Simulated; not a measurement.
**Sr on Mo(100): change of the work function**

How does Sr on the hollow site change the work function of Mo(100) as the layer fills?

Method: plane-wave DFT, PBE, built-in PAW, in the first sound run; inputs show where later runs differ.

## Step 1: The structure

The cell holds 5 atoms: 5 Mo. Its edges and angles: a = 3.150 Å, b = 3.150 Å, c = 24.300 Å, α = 90.0°, β = 90.0°, γ = 90.0°. Vacuum lies along c.

## Step 2: The clean slab

The bare slab comes first, as the zero from which every change is counted. The two lowest layers are held at bulk places and the upper ones relax. The dipole correction removes the false field that a one-sided slab makes across the periodic vacuum, so each face gets a flat vacuum level of its own.

File input.yaml:

```yaml
crystal:
  lattice:
    - [3.15, 0.0, 0.0]
    - [0.0, 3.15, 0.0]
    - [0.0, 0.0, 24.3]
  atoms:
    - { symbol: Mo, position: [0.0, 0.0, 0.3703703704] }
    - { symbol: Mo, position: [0.5, 0.5, 0.4351851852] }
    - { symbol: Mo, position: [0.0, 0.0, 0.5] }
    - { symbol: Mo, position: [0.5, 0.5, 0.5648148148] }
    - { symbol: Mo, position: [0.0, 0.0, 0.6296296296] }
kpoints:
  mp_grid: { grid: [10, 10, 1] }
hamiltonian:
  xc: pbe
scf:
  occupations: { method: fermi_dirac, width: 0.1 }
  convergence: { dr2_threshold: 1.0e-08 }
efield:
  axis: 3
  dipole_correction: true
  ramp_position: 0.97
  ramp_width: 0.06
relax:
  f_tol: 0.02
  max_steps: 60
  constraints: [{ sites: [0, 1] }]
output:
  write_potential: true
  write_density: true
  volumetric_format: npy
```

Command:

```console
> dft run input.yaml --threads 4 --pin off --max-ram 12288MiB --backend cpu --events-out ev --progress --plain --runs-dir out
```

Numbers of over 12 decimals in the logs are rounded to 6 here.

Log:

```text
Engine: dft, aarch64-unknown-linux-gnu
Pseudopotentials: kind: paw
Pseudopotential: Mo, paw, valence charge 14, recommended cutoff 420 eV (normal), Mo.paw
Functional definition: PBE
  parameter kappa = 0.804
  parameter beta = 0.066725
  exchange = pbe_x(kappa = kappa, mu = beta*pi^2/3)
  correlation = pbe_c(beta = beta)
Crystal: 5 atoms, lattice volume = 241.117 Å³
Basis set: ecut = 420 eV, 4761 PW (Γ), exchange–correlation on 48×48×360 points (8 copies of the dense FFT grid, shifted against one another)
Bands: 42, of which v1, the nominal top of the filled ones, is band 35 counted from 1 (34 counted from 0)
Symmetry: 8 space group operations
k-points: 21 of 100
Non-local potential: Mo, projectors of the file, l = 0: 3, l = 1: 2, l = 2: 2, l = 3: 1
PAW form: soft (Blöchl's): semilocal exchange-correlation on the pseudo side does not see the compensation charge
PAW one-centre angular grid: Mo, 590 points (default); XC on 64 Gauss nodes
Initial density: superposition of atomic densities (neutral atoms: chi_scale 0, normalization atom), corrected by the library's trained network
Initial wavefunctions: pseudopotential atomic-orbital guess
Functional: x = pbe(κ = 0.804, μ = 0.219515), c = pbe(β = 0.066725)
SCF iter   1: F=—  HF=-24775.896444 eV  |F-HF|=—  |Δ(HF+E_count)|=         —  Δρ=7.96e-3  dr2=5.79e-1  ethr=1.77e-3  p=0.000 e·Å  D=1.23e-14 V/Å  ΔV_dip=-0.00 eV  dr2_dipole=1.33e-8  V_vac-E_F(+/−)=4.02/4.02 eV  ⟨swp⟩=8.5  Hψ=4171  notcnv=0
efield: sawtooth ramp at fractional position 0.9700 (set: `efield.ramp_position`, or a place that a band, a saddle search or an elastic batch's reference lends), width 0.0600; the density the first Hamiltonian is built on has a dipole p = 0.000 e·Å; the dipole correction subtracts the counter field D = 1.23e-14 V/Å, which shifts the + side's vacuum level by -0.00 eV against the − side's; the planar-averaged density in the ramp window peaks in size at 8.8e-6 e/Å³
preconditioner: auto → LDOS  [metal: Δε(μ)=0.010 eV  Ē_g=3.489 eV  σ=0.100 eV  W_gap=0.03  n_scr=44 (ndim 8)  ℏωp=13.1 eV  f_vac=0.585  D(μ)=7.62/eV (n_scr^D=62)  β→1.0]
SCF iter   2: F=—  HF=-24775.865446 eV  |F-HF|=—  |Δ(HF+E_count)|=   3.10e-2  Δρ=3.98e-3  dr2=7.06e-2  ethr=8.27e-4  p=-0.000 e·Å  D=-1.97e-6 V/Å  ΔV_dip=0.00 eV  dr2_dipole=3.27e-8  V_vac-E_F(+/−)=3.96/3.96 eV  ⟨swp⟩=2.1  Hψ=1189  notcnv=0
SCF iter   3: F=—  HF=-24775.861371 eV  |F-HF|=—  |Δ(HF+E_count)|=   4.08e-3  Δρ=1.53e-3  dr2=1.08e-2  ethr=1.01e-4  p=-0.000 e·Å  D=-1.78e-6 V/Å  ΔV_dip=0.00 eV  dr2_dipole=7.63e-10  V_vac-E_F(+/−)=3.96/3.96 eV  ⟨swp⟩=2.0  Hψ=1276  notcnv=0
SCF iter   4: F=—  HF=-24775.860742 eV  |F-HF|=—  |Δ(HF+E_count)|=   6.29e-4  Δρ=3.16e-4  dr2=7.11e-4  ethr=1.54e-5  p=-0.000 e·Å  D=-9.45e-7 V/Å  ΔV_dip=0.00 eV  dr2_dipole=2.12e-12  V_vac-E_F(+/−)=3.97/3.97 eV  ⟨swp⟩=2.2  Hψ=1152  notcnv=0
SCF iter   5: F=—  HF=-24775.860755 eV  |F-HF|=—  |Δ(HF+E_count)|=   1.39e-5  Δρ=9.32e-5  dr2=3.12e-5  ethr=1.02e-6  p=-0.000 e·Å  D=-5.14e-7 V/Å  ΔV_dip=0.00 eV  dr2_dipole=4.66e-13  V_vac-E_F(+/−)=3.97/3.97 eV  ⟨swp⟩=2.2  Hψ=1159  notcnv=0
SCF iter   6: F=—  HF=-24775.860792 eV  |F-HF|=—  |Δ(HF+E_count)|=   3.63e-5  Δρ=3.51e-5  dr2=4.28e-6  ethr=4.45e-8  p=-0.000 e·Å  D=-1.99e-7 V/Å  ΔV_dip=0.00 eV  dr2_dipole=3.36e-14  V_vac-E_F(+/−)=3.97/3.97 eV  ⟨swp⟩=2.5  Hψ=1330  notcnv=0
SCF iter   7: F=—  HF=-24775.861109 eV  |F-HF|=—  |Δ(HF+E_count)|=   3.18e-4  Δρ=1.21e-5  dr2=1.27e-6  ethr=6.11e-9  p=-0.000 e·Å  D=-8.84e-8 V/Å  ΔV_dip=0.00 eV  dr2_dipole=1.07e-11  V_vac-E_F(+/−)=3.97/3.97 eV  ⟨swp⟩=2.4  Hψ=1474  notcnv=0
SCF iter   8: F=—  HF=-24775.861110 eV  |F-HF|=—  |Δ(HF+E_count)|=   5.38e-7  Δρ=3.87e-6  dr2=7.60e-8  ethr=1.81e-9  p=-0.000 e·Å  D=-4.54e-8 V/Å  ΔV_dip=0.00 eV  dr2_dipole=6.26e-13  V_vac-E_F(+/−)=3.97/3.97 eV  ⟨swp⟩=2.4  Hψ=1373  notcnv=0
SCF iter   9: F=—  HF=-24775.861110 eV  |F-HF|=—  |Δ(HF+E_count)|=   1.22e-7  Δρ=1.46e-6  dr2=1.25e-8  ethr=1.43e-11  p=-0.000 e·Å  D=-3.38e-8 V/Å  ΔV_dip=0.00 eV  dr2_dipole=1.81e-12  V_vac-E_F(+/−)=3.97/3.97 eV  ⟨swp⟩=11.0  Hψ=6632  notcnv=0
SCF iter  10: F=-24775.861110 eV  HF=-24775.861110 eV  |F-HF|=1.45e-9  |Δ(HF+E_count)|=   8.41e-9  Δρ=6.26e-7  dr2=2.95e-9  ethr=1.43e-11  p=-0.000 e·Å  D=-6.17e-9 V/Å  ΔV_dip=0.00 eV  dr2_dipole=1.40e-13  V_vac-E_F(+/−)=3.97/3.97 eV  ⟨swp⟩=9.7  Hψ=5885  notcnv=0
SCF 1 converged in 10 iterations: F = -24775.861110 eV  dr2 = 2.95e-9
  greatest PAW one-centre occupation: 0.998 electrons in one spin orbital (limit 2), on the Mo atom at site 0 (counted from 0), in its partial waves of l = 0
relax step   1: F+E_penalty+E_count = -24775.86111004 eV  Δ(F+E_penalty+E_count) = +0.000e0 eV  max|allowed force component| = 1.258e0 eV/Å  Δτ_max = 0.0000 Å  (10 SCF iters, accepted)
Initial density: handed on by an earlier stage of this run
Initial wavefunctions: those handed on with the density
iter 1 solved again at ethr=2.37e-3 eV; its pass at ethr=3.10e-3 eV (dr2=1.66e0 eV) is discarded
SCF iter   1: F=—  HF=-24775.979127 eV  |F-HF|=—  |Δ(HF+E_count)|=         —  Δρ=1.17e-2  dr2=2.03e0  ethr=2.37e-3  p=-0.000 e·Å  D=-4.16e-7 V/Å  ΔV_dip=0.00 eV  dr2_dipole=5.84e-1  V_vac-E_F(+/−)=4.00/4.00 eV  ⟨swp⟩=1.1  Hψ=3340  notcnv=0
efield: sawtooth ramp at fractional position 0.9700 (set: `efield.ramp_position`, or a place that a band, a saddle search or an elastic batch's reference lends), width 0.0600; the density the first Hamiltonian is built on has a dipole p = -0.000 e·Å; the dipole correction subtracts the counter field D = -4.16e-7 V/Å, which shifts the + side's vacuum level by +0.00 eV against the − side's; the planar-averaged density in the ramp window peaks in size at 1.8e-6 e/Å³
preconditioner: auto → LDOS  [metal: Δε(μ)=0.005 eV  Ē_g=3.639 eV  σ=0.100 eV  W_gap=0.01  n_scr=44 (ndim 8)  ℏωp=13.1 eV  f_vac=0.593  D(μ)=6.70/eV (n_scr^D=44)  β→1.0]
SCF iter   2: F=—  HF=-24775.937712 eV  |F-HF|=—  |Δ(HF+E_count)|=   4.14e-2  Δρ=5.66e-3  dr2=1.87e-1  ethr=2.37e-3  p=0.000 e·Å  D=1.73e-4 V/Å  ΔV_dip=-0.00 eV  dr2_dipole=6.37e-3  V_vac-E_F(+/−)=3.96/3.96 eV  ⟨swp⟩=2.5  Hψ=1354  notcnv=0
SCF iter   3: F=—  HF=-24775.931869 eV  |F-HF|=—  |Δ(HF+E_count)|=   5.84e-3  Δρ=4.14e-3  dr2=1.12e-1  ethr=2.67e-4  p=-0.000 e·Å  D=-6.70e-6 V/Å  ΔV_dip=0.00 eV  dr2_dipole=1.00e-3  V_vac-E_F(+/−)=3.97/3.97 eV  ⟨swp⟩=2.5  Hψ=1601  notcnv=0
SCF iter   4: F=—  HF=-24775.923095 eV  |F-HF|=—  |Δ(HF+E_count)|=   8.77e-3  Δρ=1.44e-3  dr2=1.58e-2  ethr=1.60e-4  p=0.000 e·Å  D=3.04e-4 V/Å  ΔV_dip=-0.01 eV  dr2_dipole=3.72e-4  V_vac-E_F(+/−)=3.96/3.97 eV  ⟨swp⟩=2.1  Hψ=1126  notcnv=0
[...]
SCF iter   7: F=—  HF=-24775.989979 eV  |F-HF|=—  |Δ(HF+E_count)|=   3.18e-4  Δρ=1.23e-5  dr2=1.13e-6  ethr=5.41e-9  p=0.005 e·Å  D=3.99e-3 V/Å  ΔV_dip=-0.10 eV  dr2_dipole=1.51e-7  V_vac-E_F(+/−)=3.89/3.99 eV  ⟨swp⟩=2.3  Hψ=1363  notcnv=0
SCF iter   8: F=—  HF=-24775.989979 eV  |F-HF|=—  |Δ(HF+E_count)|=   1.04e-7  Δρ=4.39e-6  dr2=1.67e-7  ethr=1.61e-9  p=0.005 e·Å  D=3.88e-3 V/Å  ΔV_dip=-0.09 eV  dr2_dipole=3.28e-9  V_vac-E_F(+/−)=3.90/3.99 eV  ⟨swp⟩=2.3  Hψ=1290  notcnv=0
SCF iter   9: F=—  HF=-24775.989979 eV  |F-HF|=—  |Δ(HF+E_count)|=   2.13e-8  Δρ=2.00e-6  dr2=3.00e-8  ethr=2.39e-10  p=0.005 e·Å  D=3.85e-3 V/Å  ΔV_dip=-0.09 eV  dr2_dipole=7.96e-10  V_vac-E_F(+/−)=3.90/3.99 eV  ⟨swp⟩=2.5  Hψ=1323  notcnv=0
SCF iter  10: F=-24775.989979 eV  HF=-24775.989979 eV  |F-HF|=1.08e-9  |Δ(HF+E_count)|=   1.72e-8  Δρ=6.73e-7  dr2=2.60e-9  ethr=1.43e-11  p=0.005 e·Å  D=3.84e-3 V/Å  ΔV_dip=-0.09 eV  dr2_dipole=6.32e-10  V_vac-E_F(+/−)=3.90/3.99 eV  ⟨swp⟩=10.0  Hψ=6312  notcnv=0
SCF 3 converged in 10 iterations: F = -24775.989979 eV  dr2 = 2.60e-9
relax step   3: F+E_penalty+E_count = -24775.98997880 eV  Δ(F+E_penalty+E_count) = -6.816e-2 eV  max|allowed force component| = 1.330e-1 eV/Å  Δτ_max = 0.0753 Å  (10 SCF iters, accepted)
[...]
relax step   4: F+E_penalty+E_count = -24775.99113233 eV  Δ(F+E_penalty+E_count) = -1.154e-3 eV  max|allowed force component| = 7.397e-2 eV/Å  Δτ_max = 0.0448 Å  (10 SCF iters, accepted)
SCF iter   1: F=—  HF=-24775.993318 eV  |F-HF|=—  |Δ(HF+E_count)|=         —  Δρ=1.89e-3  dr2=5.69e-2  ethr=8.38e-4  p=0.005 e·Å  D=3.92e-3 V/Å  ΔV_dip=-0.10 eV  dr2_dipole=1.53e-2  V_vac-E_F(+/−)=3.89/3.99 eV  ⟨swp⟩=2.0  Hψ=1318  notcnv=0
efield: sawtooth ramp at fractional position 0.9700 (set: `efield.ramp_position`, or a place that a band, a saddle search or an elastic batch's reference lends), width 0.0600; the density the first Hamiltonian is built on has a dipole p = 0.005 e·Å; the dipole correction subtracts the counter field D = 3.92e-3 V/Å, which shifts the + side's vacuum level by -0.10 eV against the − side's; the planar-averaged density in the ramp window peaks in size at 6.0e-7 e/Å³
preconditioner: auto → LDOS  [metal: Δε(μ)=0.021 eV  Ē_g=3.591 eV  σ=0.100 eV  W_gap=0.05  n_scr=44 (ndim 8)  ℏωp=13.1 eV  f_vac=0.591  D(μ)=7.33/eV (n_scr^D=54)  β→1.0]
SCF iter   2: F=—  HF=-24775.992260 eV  |F-HF|=—  |Δ(HF+E_count)|=   1.06e-3  Δρ=7.92e-4  dr2=5.94e-3  ethr=8.12e-5  p=0.006 e·Å  D=4.33e-3 V/Å  ΔV_dip=-0.11 eV  dr2_dipole=8.14e-4  V_vac-E_F(+/−)=3.88/3.99 eV  ⟨swp⟩=1.1  Hψ=1052  notcnv=0
SCF iter   3: F=—  HF=-24775.992177 eV  |F-HF|=—  |Δ(HF+E_count)|=   8.25e-5  Δρ=7.74e-4  dr2=3.70e-3  ethr=8.48e-6  p=0.006 e·Å  D=4.15e-3 V/Å  ΔV_dip=-0.10 eV  dr2_dipole=5.37e-5  V_vac-E_F(+/−)=3.89/3.99 eV  ⟨swp⟩=2.6  Hψ=1457  notcnv=0
SCF iter   4: F=—  HF=-24775.991882 eV  |F-HF|=—  |Δ(HF+E_count)|=   2.95e-4  Δρ=1.19e-4  dr2=7.40e-5  ethr=5.28e-6  p=0.006 e·Å  D=4.14e-3 V/Å  ΔV_dip=-0.10 eV  dr2_dipole=2.26e-8  V_vac-E_F(+/−)=3.89/3.99 eV  ⟨swp⟩=2.2  Hψ=1129  notcnv=0
SCF iter   5: F=—  HF=-24775.991881 eV  |F-HF|=—  |Δ(HF+E_count)|=   9.30e-7  Δρ=2.70e-5  dr2=3.87e-6  ethr=1.06e-7  p=0.005 e·Å  D=4.06e-3 V/Å  ΔV_dip=-0.10 eV  dr2_dipole=7.68e-10  V_vac-E_F(+/−)=3.89/3.99 eV  ⟨swp⟩=2.7  Hψ=1339  notcnv=0
SCF iter   6: F=—  HF=-24775.992197 eV  |F-HF|=—  |Δ(HF+E_count)|=   3.15e-4  Δρ=8.42e-6  dr2=3.97e-7  ethr=5.52e-9  p=0.005 e·Å  D=3.98e-3 V/Å  ΔV_dip=-0.10 eV  dr2_dipole=4.19e-8  V_vac-E_F(+/−)=3.89/3.99 eV  ⟨swp⟩=2.5  Hψ=1459  notcnv=0
SCF iter   7: F=—  HF=-24775.992197 eV  |F-HF|=—  |Δ(HF+E_count)|=   2.16e-7  Δρ=4.88e-6  dr2=1.79e-7  ethr=5.67e-10  p=0.005 e·Å  D=3.91e-3 V/Å  ΔV_dip=-0.10 eV  dr2_dipole=1.47e-8  V_vac-E_F(+/−)=3.89/3.99 eV  ⟨swp⟩=2.8  Hψ=1652  notcnv=0
SCF iter   8: F=—  HF=-24775.992197 eV  |F-HF|=—  |Δ(HF+E_count)|=   1.90e-8  Δρ=1.42e-6  dr2=1.20e-8  ethr=2.55e-10  p=0.005 e·Å  D=3.88e-3 V/Å  ΔV_dip=-0.09 eV  dr2_dipole=1.13e-11  V_vac-E_F(+/−)=3.90/3.99 eV  ⟨swp⟩=2.4  Hψ=1339  notcnv=0
SCF iter   9: F=-24775.992197 eV  HF=-24775.992197 eV  |F-HF|=4.69e-10  |Δ(HF+E_count)|=   9.20e-9  Δρ=5.60e-7  dr2=2.80e-9  ethr=1.43e-11  p=0.005 e·Å  D=3.86e-3 V/Å  ΔV_dip=-0.09 eV  dr2_dipole=4.75e-12  V_vac-E_F(+/−)=3.90/3.99 eV  ⟨swp⟩=9.6  Hψ=6205  notcnv=0
SCF 5 converged in 9 iterations: F = -24775.992197 eV  dr2 = 2.80e-9
relax step   5: F+E_penalty+E_count = -24775.99219688 eV  Δ(F+E_penalty+E_count) = -1.065e-3 eV  max|allowed force component| = 2.880e-3 eV/Å  Δτ_max = 0.0189 Å  (9 SCF iters, accepted)
NSCF: frozen V_eff on 21 k-points
the band table was solved once a step of the walk had ended and its energy, with any forces and stress, was formed, with the checks that follow a solve (4076 applications of the Hamiltonian). They found nothing against the state; the energy, forces and stress were not computed again (output.eigenvalues in the input reference)
WARN: The output density's exchange-correlation potential varies sharply where the density is thin. Do not read a vacuum level from v_tot or v_xc, or from such a field of the output density. On a cell that repeats whose density bears no net charge and no dipole along the vacuum's axis use v_es (v_loc + v_h of the components); under efield.dipole_correction with no amplitude use v_es + v_field, which holds any externa [...]
SCF converged after 9 iterations
Free energy (F): -24775.992197 eV
Harris-Foulkes:  -24775.992197 eV  (|F-HF|=4.69e-10)
Internal energy: -24775.766168 eV  (E = F + TS)
E sigma→0 (E₀):  -24775.879182 eV
Entropy (-TS):   -0.226029 eV (-45.206 meV/atom)
Fermi energy:    4.231401 eV
Dipole field:    D = 0.003862 V/Å  (p = 0.005145 e·Å, saw-weighted, corrected)
Work function:   Φ+ = 3.8960 eV   Φ− = 3.9899 eV
Levels:          The Fermi level and band energies are counted from a zero that moves with the ramp; work functions are not
--- Per-component energies (eV) ---
  E_band       = -1435.687095
  E_kinetic    = 2198.460837
  E_local      = -88403.848592  (includes V_loc(G=0)·N_el)
  E_nonlocal   = 718.411368
  E_hartree    = 42955.055691
  E_xc         = -912.031080
  E_vxc        = -1137.644111  (∫ρ·V_xc dr)
  E_paw        = -16007.338040  (= ΣΔE_a)
  E_vpaw       = -721.196468  (= ΣTr[D̂ρ^β])
  E_aug_tail   = 0.000214  (compensation charges beyond the density's cutoff)
  E_efield     = 0.000010  (sawtooth field / dipole correction)
  E_vefield    = 0.007419  (∫n·V_field dr)
  E_ewald      = 34675.523425
  E_smearing   = -0.226029  (= −TS)
  E_closure    = -0.000000  (closes the sum)
  Σ components = -24775.992197   (vs F -24775.992197, Δ=0.00e0)
--- Forces (eV/Å), atoms counted from 1 ---
  atom   1  Mo    -0.00000000     0.00000000     1.03581002
  atom   2  Mo    -0.00000000     0.00000000    -1.03138650
  atom   3  Mo     0.00000000     0.00000000    -0.00086024
  atom   4  Mo    -0.00000000     0.00000000    -0.00067823
  atom   5  Mo     0.00000000     0.00000000    -0.00288032
  max |Σ_I F_I| component: 4.73e-6 eV/Å
--- Band table (eV; the first three rows and the last of 21) ---
  k-point 0: bands = [... 31 lower, 3.4378, 3.4378, 3.9393, 4.0772, 4.1522, 4.1644, 4.1644, 4.2014, ... 3 higher]
  k-point 1: bands = [... 31 lower, 3.4407, 3.5693, 3.6894, 3.7174, 4.1919, 4.3343, 4.6194, 4.8258, ... 3 higher]
  k-point 2: bands = [... 31 lower, 3.1462, 3.4134, 3.4406, 3.5596, 4.5981, 4.7522, 4.8625, 4.9135, ... 3 higher]
  k-point 20: bands = [... 31 lower, 3.5901, 3.5901, 5.6610, 5.7593, 6.0472, 6.0472, 6.2075, 6.3636, ... 3 higher]
--- Relaxed structure (5 steps of the walk, 5 accepted, 0 SCFs on fresh bases) ---
  F+E_penalty+E_count = -24775.99219688 eV   max|allowed force component| = 2.880e-3 eV/Å
  atoms:
    - { symbol: Mo, position: [0.0, 0.0, 0.3703703704] }
    - { symbol: Mo, position: [0.5, 0.5, 0.4351851852] }
    - { symbol: Mo, position: [0, 0.0, 0.498811] }
    - { symbol: Mo, position: [0.5, 0.5, 0.566478] }
    - { symbol: Mo, position: [0, 0.0, 0.623523] }
```

Wall time 23 s (4 threads of Arm Neoverse V2, shared host); peak memory 0.63 GiB.

Relaxation path:

```
step  energy less that of the first step (eV)  largest force component (eV/Å)
   1                                   0.0000                          1.2580
   2                                  -0.0607                          1.1238
   3                                  -0.1289                          0.1330
   4                                  -0.1300                          0.0740
   5                                  -0.1311                          0.0029
```

Forces are held to the 8 operations that the run works with; a distortion that breaks them can't arise in this run.

The atoms that moved most (Å):

```
atom     dx     dy      dz  length
 Mo5  0.000  0.000  -0.148   0.148
 Mo4  0.000  0.000   0.040   0.040
 Mo3  0.000  0.000  -0.029   0.029
```

The relaxed structure:

```xyz
5
Lattice="3.1500 0.0000 0.0000 0.0000 3.1500 0.0000 0.0000 0.0000 24.3000" Properties=species:S:1:pos:R:3
Mo    0.0000    0.0000    9.0000
Mo    1.5750    1.5750   10.5750
Mo    0.0000    0.0000   12.1211
Mo    1.5750    1.5750   13.7654
Mo    0.0000    0.0000   15.1516
```

This step gave:

```yaml
energy_at_zero_smearing: -24775.8792 eV
work_function_upper_face: 3.896 eV
work_function_lower_face: 3.990 eV
dipole_along_the_normal: 0.005145 e·Å
step_between_the_vacuum_levels: -0.09384 eV
```

Running mean over 1.575 Å of the planar mean; the ramp of the sawtooth is left out. Table of electron's electrostatic potential energy less the Fermi level by z:

```
z (Å)  electron's electrostatic potential energy less the Fermi level (eV)
  3.0                                                                 3.99
  3.5                                                                 3.99
  4.0                                                                 3.99
  4.5                                                                 3.99
  5.0                                                                 3.98
  5.5                                                                 3.96
  6.0                                                                 3.90
  6.5                                                                 3.73
  7.0                                                                 3.24
  7.5                                                                 1.69
  8.0                                                                -2.54
  8.5                                                                -8.21
  9.0                                                                -11.5
  9.5                                                                -12.3
 10.0                                                                -12.5
 10.5                                                                -12.7
 11.0                                                                -13.0
 11.5                                                                -13.1
 12.0                                                                -12.9
 12.5                                                                -12.3
 13.0                                                                -12.1
 13.5                                                                -12.6
 14.0                                                                -14.0
 14.5                                                                -14.5
 15.0                                                                -13.2
 15.5                                                                -9.79
 16.0                                                                -4.27
 16.5                                                                0.745
 17.0                                                                 2.92
 17.5                                                                 3.56
 18.0                                                                 3.78
 18.5                                                                 3.86
 19.0                                                                 3.88
 19.5                                                                 3.89
 20.0                                                                 3.89
 20.5                                                                 3.90
 21.0                                                                 3.90
```

The relaxation took 5 steps and lowered the energy by 0.13 eV; the largest force on the free atoms ends at 0.0029 eV/Å.

The work function of the upper face is 3.90 eV.

[end of part 1 of 5]

[Logs are printed without paths, hosts, clocks, repeated set-up lines and the standing remarks that a program may print on its own settings, such as how far it seeks lower states.]

[Hosts, paths, dates, database ids (printed as entryN), source tags and the programs' standing remarks are cut or masked in the printed files.]

[Maps of the electrostatic potential energy from the program leave out the sawtooth potential of an applied field or a dipole correction, so their vacuum need not be flat; planar profiles and work functions include it.]
